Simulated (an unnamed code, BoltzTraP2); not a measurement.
**Strain and the band edges of Mg3PN (invented, started as antiperovskite)**

What does a small strain do to the gap and valleys of Mg3PN (invented, started as antiperovskite)? The cell was relaxed beforehand at this level; its volume lies 11.3 % under that of the starting entry.

Program: the unnamed code. Level of theory: DFT LDA, scalar-relativistic, plane waves, PAW. Results are calculated unless marked as measured.

### 1. Starting point

Symmetry: Pm-3m, No. 221, cubic system. Conventional cell: a = 4.106 Å, b = 4.106 Å, c = 4.106 Å, α = 90.00°, β = 90.00°, γ = 90.00°. P has 12 Mg at 2.90 Å nearest. Nearest to N lie 6 Mg at 2.05 Å. Mg has 2 N at 2.05 Å and 8 Mg at 2.90 Å and 4 P at 2.90 Å nearest. Farther neighbours and most contacts between anions are not listed.

Structure file:

```
P N Mg
1.0
     4.10606    0.00000    0.00000
     0.00000    4.10606    0.00000
     0.00000    0.00000    4.10606
P N Mg
1 1 3
Direct
  0.00000 0.00000 0.00000
  0.50000 0.50000 0.50000
  0.50000 0.50000 0.00000
  0.50000 0.00000 0.50000
  0.00000 0.50000 0.50000
```

### 2. Tighter thresholds

The runs that follow take small differences, which need a base closer to rest than an ordinary relaxation gives.

The input, input.yaml:

```yaml
crystal:
  lattice:
    - [4.1060643427, 0.0, 0.0]
    - [0.0, 4.1060643427, 0.0]
    - [0.0, 0.0, 4.1060643427]
  atoms:
    - { symbol: P, position: [0.0, 0.0, 0.0] }
    - { symbol: "N", position: [0.5, 0.5, 0.5] }
    - { symbol: Mg, position: [0.5, 0.5, 0.0] }
    - { symbol: Mg, position: [0.5, 0.0, 0.5] }
    - { symbol: Mg, position: [0.0, 0.5, 0.5] }
kpoints:
  mp_grid: { grid: [8, 8, 8] }
hamiltonian:
  xc: lda
scf:
  occupations: { method: fixed }
output:
  forces: true
  stress: true
  eigenvalues: true
relax:
  adjacent_minimum: "off"
  f_tol: 0.001
  max_steps: 60
  cell: { stress_tol: 0.01 }
```

Command:

```bash
$ dft run input.yaml --threads 4 --pin off --max-ram 9216MiB --backend cpu --events-out ev --progress --plain --runs-dir out
```

Numbers of over 12 decimals in the logs are rounded to 6 here.

The program printed:

```text
Engine: dft, x86_64-unknown-linux-gnu
Pseudopotentials: kind: paw
Pseudopotential: P, paw, valence charge 5, recommended cutoff 420 eV (normal), P.paw
Pseudopotential: N, paw, valence charge 5, recommended cutoff 420 eV (normal), N.paw
Pseudopotential: Mg, paw, valence charge 10, recommended cutoff 420 eV (normal), Mg.paw
Functional definition: SPW92
  exchange = slater_x
  correlation = pw_c
[...]
cell:  # Å, volume = 69.2273 Å³
    - [4.1060643427, 0.0, 0.0]
    - [0.0, 4.1060643427, 0.0]
    - [0.0, 0.0, 4.1060643427]
  atoms:
    - { symbol: P, position: [0.0, 0.0, 0.0] }
    - { symbol: N, position: [0.5, 0.5, 0.5] }
    - { symbol: Mg, position: [0.5, 0.5, 0.0] }
    - { symbol: Mg, position: [0.5, 0.0, 0.5] }
    - { symbol: Mg, position: [0.0, 0.5, 0.5] }
[key lines of the parts left out:]
SCF converged after 5 iterations
Free energy (F): -6808.779256 eV
Fermi energy:    8.255944 eV
P = ⅓ Tr σ = -0.0023 GPa (-0.023 kbar)
```

It took 1.4 s on 4 threads of Intel Xeon Platinum 8488C (Sapphire Rapids), shared host; peak memory 0.44 GiB; 4.6 s of CPU time.

Little changed from the start: no atom moved by 0.005 Å and no cell edge by 0.1 %.

Numbers from this step:

* free energy: -6808.7793 eV
* pressure: -0.002322 GPa
* energy per atom: -1361.7559 eV
* volume per atom: 13.85 Å³
* VBM k: 0, 0, 0
* CBM k: 0, 0, 0
* gap on the ground-state mesh: 1.675 eV
* direct gap on the ground-state mesh: 1.675 eV

### 3. Curvature at the band edges

The curvature is taken from levels at small steps around each extremum, in 13 directions and at two step lengths.

input.yaml, the sections that differ from step 2:

```yaml
scf:
  occupations: { method: gaussian, width: 0.01 }
  n_extra_bands: 11
output:
  eigenvalues: true
  eigenstates:
    kpoints:
      - [0.0, 0.0, 0.0]
      - [0.005228003, 0.0, 0.0]
      - [0.0, 0.005228003, 0.0]
      - [0.0, 0.0, 0.005228003]
      - [0.003696757, 0.003696757, 0.0]
      - [0.003696757, -0.003696757, 0.0]
      - [0.003696757, 0.0, 0.003696757]
      - [0.003696757, 0.0, -0.003696757]
      [... 204 more points cut here ...]
checkpoint:
  read: start.run
  write: ck
  compress: false
  write_wavefunctions: false
  write_every: 100000
# crystal, kpoints, hamiltonian: as in step 2
# relax: removed
```

The program printed:

```text
[...]
Crystal: 5 atoms, lattice volume = 69.227 Å³
Basis set: ecut = 420 eV, 1357 PW (Γ)
Bands: 31, of which v1, the nominal top of the filled ones, is band 20 counted from 1 (19 counted from 0)
Symmetry: 48 space group operations
[...]
k-points: 35 of 512
[...]
--- Band table (eV; the first three rows and the last of 35) ---
  k-point 0: bands = [... 16 lower, 4.6545, 8.2559, 8.2559, 8.2559, 9.9307, 9.9307, 10.4106, 15.0946, ... 7 higher]
  k-point 1: bands = [... 16 lower, 4.7228, 7.4618, 8.1310, 8.1310, 10.0428, 10.4125, 11.2825, 14.7858, ... 7 higher]
  k-point 2: bands = [... 16 lower, 4.9104, 6.3336, 7.8030, 7.8030, 10.3551, 11.1950, 13.0897, 14.4035, ... 7 higher]
  k-point 34: bands = [... 16 lower, 4.1183, 4.9200, 4.9200, 4.9200, 12.6243, 12.6243, 12.6243, 16.6066, ... 7 higher]
[key lines of the parts left out:]
SCF converged after 6 iterations
Free energy (F): -6808.779256 eV
Fermi energy:    9.093349 eV
```

Run time: 3.1 s. Hardware: 4 threads; peak memory 0.52 GiB.

Numbers from this step:

| Property | Result |
| --- | --- |
| gap | 1.675 eV |
| least direct gap at the extrema | 1.675 eV |

Principal masses from central differences at 0.008 and 0.03 1/Å; none where several bands meet, where no mass tensor could be fitted or where the gap at the point is too small for a parabola. Band extrema:

| band | point | k1 | k2 | k3 | valleys in the zone | degeneracy | E - E_VBM (eV) | direct gap there (eV) | m1 (m_e) | m2 (m_e) | m3 (m_e) | DOS mass of one valley (m_e) | conductivity mass (m_e) | non-parabolicity (1/eV) |
| --- | --- | --- | --- | --- | --- | --- | --- | --- | --- | --- | --- | --- | --- | --- |
| conduction | Γ | 0 | 0 | 0 | 1 | 2 | 1.675 | 1.675 | - | - | - | - | - | - |
| conduction | M | 0 | -0.5 | -0.5 | 3 | 1 | 1.823 | 2.282 | 0.256 | 0.256 | 0.351 | 0.285 | 0.281 | - |
| valence | Γ | 0 | 0 | 0 | 1 | 3 | 0 | 1.675 | - | - | - | - | - | - |
| valence | M | 0 | -0.5 | -0.5 | 3 | 1 | -0.4591 | 2.282 | 0.151 | 1.27 | 1.27 | 0.625 | 0.365 | - |

The refined gap is 1.675 eV, within a few meV of the value on the ground-state mesh. The valence top is threefold here, which spin–orbit coupling would split.

### 4. Strained cell: uniform, +0.5 %

Uniform scaling of the cell gives the volume potentials and the stiffness against it.

The cell differs from the one that the last finished run ended in (a 4.106 → 4.127 Å, b 4.106 → 4.127 Å, c 4.106 → 4.127 Å).

The input, input.yaml:

```yaml
crystal:
  lattice:
    - [4.1265946644, 0.0, 0.0]
    - [0.0, 4.1265946644, 0.0]
    - [0.0, 0.0, 4.1265946644]
  atoms:
    - { symbol: P, position: [0.0, 0.0, 0.0] }
    - { symbol: "N", position: [0.5, 0.5, 0.5] }
    - { symbol: Mg, position: [0.5, 0.5, 0.0] }
    - { symbol: Mg, position: [0.5, 0.0, 0.5] }
    - { symbol: Mg, position: [0.0, 0.5, 0.5] }
kpoints:
  mp_grid: { grid: [6, 6, 6] }
hamiltonian:
  xc: lda
scf:
  occupations: { method: gaussian, width: 0.01 }
  n_extra_bands: 9
output:
  forces: true
  stress: true
  eigenvalues: true
  eigenstates:
    kpoints:
      - [0.0, 0.0, 0.0]
      - [0.0, 0.5, 0.5]
      - [0.5, 0.0, 0.5]
      - [0.5, 0.5, 0.0]
      - [0.0, 0.0, 0.0]
  write_potential: true
  volumetric_format: npy
```

The program printed:

```text
[...]
Crystal: 5 atoms, lattice volume = 70.271 Å³
Basis set: ecut = 420 eV, 1357 PW (Γ)
Bands: 29, of which v1, the nominal top of the filled ones, is band 20 counted from 1 (19 counted from 0)
Symmetry: 48 space group operations
[...]
k-points: 20 of 216
[...]
k-point 0: bands = [... 16 lower, 4.5217, 8.0850, 8.0850, 8.0850, 9.7655, 9.7655, 10.1215, 14.9154, ... 5 higher]
  k-point 1: bands = [... 16 lower, 4.6396, 6.9037, 7.8740, 7.8740, 9.9622, 10.4369, 11.5881, 14.4422, ... 5 higher]
  k-point 2: bands = [... 16 lower, 4.9311, 5.5101, 7.3884, 7.3884, 10.4674, 11.5234, 14.0751, 14.0751, ... 5 higher]
  k-point 19: bands = [... 16 lower, 3.9864, 4.8035, 4.8035, 4.8035, 12.4124, 12.4124, 12.4124, 16.3059, ... 5 higher]
[key lines of the parts left out:]
SCF converged after 6 iterations
Free energy (F): -6808.770083 eV
Fermi energy:    8.925264 eV
P = ⅓ Tr σ = -1.4857 GPa (-14.857 kbar)
```

Run time: 0.72 s. Hardware: 4 threads; peak memory 0.41 GiB; 2.1 s of CPU time.

From the run's Fermi level; bands 1 to 20 are filled. Levels at the listed points:

| k1 | k2 | k3 | band 18 (eV) | band 19 (eV) | band 20 (eV) | band 21 (eV) | band 22 (eV) | band 23 (eV) |
| --- | --- | --- | --- | --- | --- | --- | --- | --- |
| 0 | 0 | 0 | -0.8402 | -0.8402 | -0.8402 | 0.8402 | 0.8402 | 1.196 |
| 0 | 0.5 | 0.5 | -1.766 | -1.766 | -1.279 | 0.9401 | 1.762 | 3.259 |
| 0.5 | 0 | 0.5 | -1.766 | -1.766 | -1.279 | 0.9401 | 1.762 | 3.259 |
| 0.5 | 0.5 | 0 | -1.766 | -1.766 | -1.279 | 0.9401 | 1.762 | 3.259 |
| 0 | 0 | 0 | -0.8402 | -0.8402 | -0.8402 | 0.8402 | 0.8402 | 1.196 |

The pressure is -1.49 GPa.

The run ends at a pressure of -1.49 GPa.

### 5. Strained cell: uniform, -0.5 %

The same strain reversed: the difference of the two runs gives the linear term.

The cell differs from the one that the last finished run ended in (a 4.127 → 4.086 Å, b 4.127 → 4.086 Å, c 4.127 → 4.086 Å).

input.yaml: that of step 4 with these lines changed.

```diff
@@ -2,5 +2,5 @@
   lattice:
-    - [4.1265946644, 0.0, 0.0]
-    - [0.0, 4.1265946644, 0.0]
-    - [0.0, 0.0, 4.1265946644]
+    - [4.085534021, 0.0, 0.0]
+    - [0.0, 4.085534021, 0.0]
+    - [0.0, 0.0, 4.085534021]
   atoms:
```

The program printed:

```text
[...]
Crystal: 5 atoms, lattice volume = 68.194 Å³
Basis set: ecut = 420 eV, 1357 PW (Γ)
Bands: 29, of which v1, the nominal top of the filled ones, is band 20 counted from 1 (19 counted from 0)
Symmetry: 48 space group operations
[...]
k-points: 20 of 216
[...]
k-point 0: bands = [... 16 lower, 4.7889, 8.4344, 8.4344, 8.4344, 10.0991, 10.0991, 10.7085, 15.2778, ... 5 higher]
  k-point 1: bands = [... 16 lower, 4.9101, 7.2569, 8.2118, 8.2118, 10.2958, 10.8654, 12.0956, 14.8357, ... 5 higher]
  k-point 2: bands = [... 16 lower, 5.2111, 5.8446, 7.7016, 7.7016, 10.7958, 11.9943, 14.4963, 14.4963, ... 5 higher]
  k-point 19: bands = [... 16 lower, 4.2504, 5.0430, 5.0430, 5.0430, 12.8391, 12.8391, 12.8391, 16.9109, ... 5 higher]
[key lines of the parts left out:]
SCF converged after 6 iterations
Free energy (F): -6808.769860 eV
Fermi energy:    9.266774 eV
P = ⅓ Tr σ = 1.5901 GPa (15.901 kbar)
```

Run time: 0.72 s. Hardware: 4 threads; peak memory 0.4 GiB; 2.1 s of CPU time.

From the run's Fermi level; bands 1 to 20 are filled. Levels at the listed points:

| k1 | k2 | k3 | band 18 (eV) | band 19 (eV) | band 20 (eV) | band 21 (eV) | band 22 (eV) | band 23 (eV) |
| --- | --- | --- | --- | --- | --- | --- | --- | --- |
| 0 | 0 | 0 | -0.8324 | -0.8324 | -0.8324 | 0.8324 | 0.8324 | 1.442 |
| 0 | 0.5 | 0.5 | -1.792 | -1.792 | -1.309 | 1.028 | 1.835 | 3.286 |
| 0.5 | 0 | 0.5 | -1.792 | -1.792 | -1.309 | 1.028 | 1.835 | 3.286 |
| 0.5 | 0.5 | 0 | -1.792 | -1.792 | -1.309 | 1.028 | 1.835 | 3.286 |
| 0 | 0 | 0 | -0.8324 | -0.8324 | -0.8324 | 0.8324 | 0.8324 | 1.442 |

The pressure is 1.59 GPa.

The run ends at a pressure of 1.59 GPa.

### 6. Strained cell: along z, +0.5 %

A stretch along z lowers the symmetry: it can split degenerate edges and shift valleys on the z axis against those on x and y.

The cell differs from the one that the last finished run ended in (a 4.086 → 4.106 Å, b 4.086 → 4.106 Å, c 4.086 → 4.127 Å).

input.yaml: that of step 5 with these lines changed.

```diff
@@ -2,5 +2,5 @@
   lattice:
-    - [4.085534021, 0.0, 0.0]
-    - [0.0, 4.085534021, 0.0]
-    - [0.0, 0.0, 4.085534021]
+    - [4.1060643427, 0.0, 0.0]
+    - [0.0, 4.1060643427, 0.0]
+    - [0.0, 0.0, 4.1265946644]
   atoms:
```

The program printed:

```text
[...]
Crystal: 5 atoms, lattice volume = 69.573 Å³
Basis set: ecut = 420 eV, 1357 PW (Γ)
Bands: 29, of which v1, the nominal top of the filled ones, is band 20 counted from 1 (19 counted from 0)
Symmetry: 16 space group operations
[...]
k-points: 40 of 216
[...]
k-point 0: bands = [... 16 lower, 4.6202, 8.1915, 8.2043, 8.2043, 9.8466, 9.9037, 10.3159, 15.0172, ... 5 higher]
  k-point 1: bands = [... 16 lower, 4.7377, 7.0173, 7.9891, 7.9891, 10.0986, 10.5822, 11.7118, 14.5743, ... 5 higher]
  k-point 2: bands = [... 16 lower, 5.0283, 5.6266, 7.4971, 7.4971, 10.5966, 11.6878, 14.2316, 14.2316, ... 5 higher]
  k-point 39: bands = [... 16 lower, 4.0822, 4.8802, 4.8802, 4.8867, 12.5472, 12.5561, 12.5561, 16.5048, ... 5 higher]
[key lines of the parts left out:]
SCF converged after 6 iterations
Free energy (F): -6808.773866 eV
Fermi energy:    9.025468 eV
P = ⅓ Tr σ = -0.5004 GPa (-5.004 kbar)
```

Elapsed: 1.1 s, on 4 threads; peak memory 0.43 GiB.

From the run's Fermi level; bands 1 to 20 are filled. Levels at the listed points:

| k1 | k2 | k3 | band 18 (eV) | band 19 (eV) | band 20 (eV) | band 21 (eV) | band 22 (eV) | band 23 (eV) |
| --- | --- | --- | --- | --- | --- | --- | --- | --- |
| 0 | 0 | 0 | -0.8339 | -0.8211 | -0.8211 | 0.8211 | 0.8783 | 1.29 |
| 0 | 0.5 | 0.5 | -1.756 | -1.754 | -1.266 | 0.9856 | 1.821 | 3.296 |
| 0.5 | 0 | 0.5 | -1.756 | -1.754 | -1.266 | 0.9856 | 1.821 | 3.296 |
| 0.5 | 0.5 | 0 | -1.776 | -1.776 | -1.298 | 0.9738 | 1.754 | 3.247 |
| 0 | 0 | 0 | -0.8339 | -0.8211 | -0.8211 | 0.8211 | 0.8783 | 1.29 |

At this level the gap is 1.64 eV on the k-mesh of the self-consistent run, which can miss the band edges.

### 7. Strained cell: along z, -0.5 %

The opposite sign, so that central differences cancel the even orders.

The cell differs from the one that the last finished run ended in (c 4.127 → 4.086 Å).

input.yaml: that of step 6 with these lines changed.

```diff
@@ -4,3 +4,3 @@
     - [0.0, 4.1060643427, 0.0]
-    - [0.0, 0.0, 4.1265946644]
+    - [0.0, 0.0, 4.085534021]
   atoms:
```

The program printed:

```text
[...]
Crystal: 5 atoms, lattice volume = 68.881 Å³
Basis set: ecut = 420 eV, 1357 PW (Γ)
Bands: 29, of which v1, the nominal top of the filled ones, is band 20 counted from 1 (19 counted from 0)
Symmetry: 16 space group operations
[...]
k-points: 40 of 216
[...]
k-point 0: bands = [... 16 lower, 4.7206, 8.3119, 8.3119, 8.3256, 9.9589, 10.0138, 10.5115, 15.1192, ... 5 higher]
  k-point 1: bands = [... 16 lower, 4.8092, 7.1410, 8.0938, 8.0938, 10.1575, 10.7199, 11.9650, 14.7014, ... 5 higher]
  k-point 2: bands = [... 16 lower, 5.1110, 5.7254, 7.5904, 7.5904, 10.6647, 11.8267, 14.3367, 14.3367, ... 5 higher]
  k-point 39: bands = [... 16 lower, 4.1654, 4.9578, 4.9644, 4.9644, 12.6925, 12.6925, 12.7010, 16.7064, ... 5 higher]
[key lines of the parts left out:]
SCF converged after 6 iterations
Free energy (F): -6808.773756 eV
Fermi energy:    9.142267 eV
P = ⅓ Tr σ = 0.5243 GPa (5.243 kbar)
```

It took 1.1 s on 4 threads; peak memory 0.44 GiB.

From the run's Fermi level; bands 1 to 20 are filled. Levels at the listed points:

| k1 | k2 | k3 | band 18 (eV) | band 19 (eV) | band 20 (eV) | band 21 (eV) | band 22 (eV) | band 23 (eV) |
| --- | --- | --- | --- | --- | --- | --- | --- | --- |
| 0 | 0 | 0 | -0.8303 | -0.8303 | -0.8166 | 0.8166 | 0.8716 | 1.369 |
| 0 | 0.5 | 0.5 | -1.782 | -1.78 | -1.3 | 1.004 | 1.798 | 3.268 |
| 0.5 | 0 | 0.5 | -1.782 | -1.78 | -1.3 | 1.004 | 1.798 | 3.268 |
| 0.5 | 0.5 | 0 | -1.76 | -1.76 | -1.268 | 1.016 | 1.865 | 3.321 |
| 0 | 0 | 0 | -0.8303 | -0.8303 | -0.8166 | 0.8166 | 0.8716 | 1.369 |

The run ends at a pressure of 0.52 GPa.

### 8. Strained cell: shear along [111], +0.5 %

A shear along [111] gives the trigonal potential and C44.

The cell differs from the one that the last finished run ended in (c 4.086 → 4.106 Å, α 90.0 → 89.4°, β 90.0 → 89.4°, γ 90.0 → 89.4°).

input.yaml: that of step 7 with these lines changed.

```diff
@@ -2,5 +2,5 @@
   lattice:
-    - [4.1060643427, 0.0, 0.0]
-    - [0.0, 4.1060643427, 0.0]
-    - [0.0, 0.0, 4.085534021]
+    - [4.1060643427, 0.0205303217, 0.0205303217]
+    - [0.0205303217, 4.1060643427, 0.0205303217]
+    - [0.0205303217, 0.0205303217, 4.1060643427]
   atoms:
```

The program printed:

```text
[...]
Crystal: 5 atoms, lattice volume = 69.222 Å³
Basis set: ecut = 420 eV, 1359 PW (Γ)
Bands: 29, of which v1, the nominal top of the filled ones, is band 20 counted from 1 (19 counted from 0)
Symmetry: 12 space group operations
[...]
k-points: 32 of 216
[...]
k-point 0: bands = [... 16 lower, 4.6567, 8.2142, 8.2813, 8.2813, 9.9328, 9.9328, 10.4088, 15.0938, ... 5 higher]
  k-point 1: bands = [... 16 lower, 4.7757, 7.0786, 8.0311, 8.0543, 10.1297, 10.6508, 11.8357, 14.6031, ... 5 higher]
  k-point 2: bands = [... 16 lower, 5.0782, 5.6785, 7.5362, 7.5524, 10.6325, 11.7546, 14.2137, 14.3556, ... 5 higher]
  k-point 31: bands = [... 16 lower, 4.1481, 4.8867, 4.9412, 4.9412, 12.4924, 12.6926, 12.6926, 16.5359, ... 5 higher]
[key lines of the parts left out:]
SCF converged after 6 iterations
Free energy (F): -6808.769435 eV
Fermi energy:    9.107060 eV
P = ⅓ Tr σ = 0.0239 GPa (0.239 kbar)
```

The job ended after 0.91 s (4 threads; peak memory 0.43 GiB; 2.9 s of CPU time).

From the run's Fermi level; bands 1 to 20 are filled. Levels at the listed points:

| k1 | k2 | k3 | band 18 (eV) | band 19 (eV) | band 20 (eV) | band 21 (eV) | band 22 (eV) | band 23 (eV) |
| --- | --- | --- | --- | --- | --- | --- | --- | --- |
| 0 | 0 | 0 | -0.8929 | -0.8257 | -0.8257 | 0.8257 | 0.8257 | 1.302 |
| 0 | 0.5 | 0.5 | -1.816 | -1.763 | -1.304 | 0.9668 | 1.783 | 3.236 |
| 0.5 | 0 | 0.5 | -1.816 | -1.763 | -1.304 | 0.9668 | 1.783 | 3.236 |
| 0.5 | 0.5 | 0 | -1.816 | -1.763 | -1.304 | 0.9668 | 1.783 | 3.236 |
| 0 | 0 | 0 | -0.8929 | -0.8257 | -0.8257 | 0.8257 | 0.8257 | 1.302 |

The run ends at a pressure of 0.02 GPa.

(Part 1 of 2 ends here.)

[Launcher and loader lines and one remark on files are left out of these logs.]

[Logs are printed without paths, hosts, clocks, repeated set-up lines and the standing remarks that a program may print on its own settings, such as how far it seeks lower states.]

[Hosts, paths, dates, database ids (printed as entryN), source tags and the programs' standing remarks are cut or masked in the printed files.]
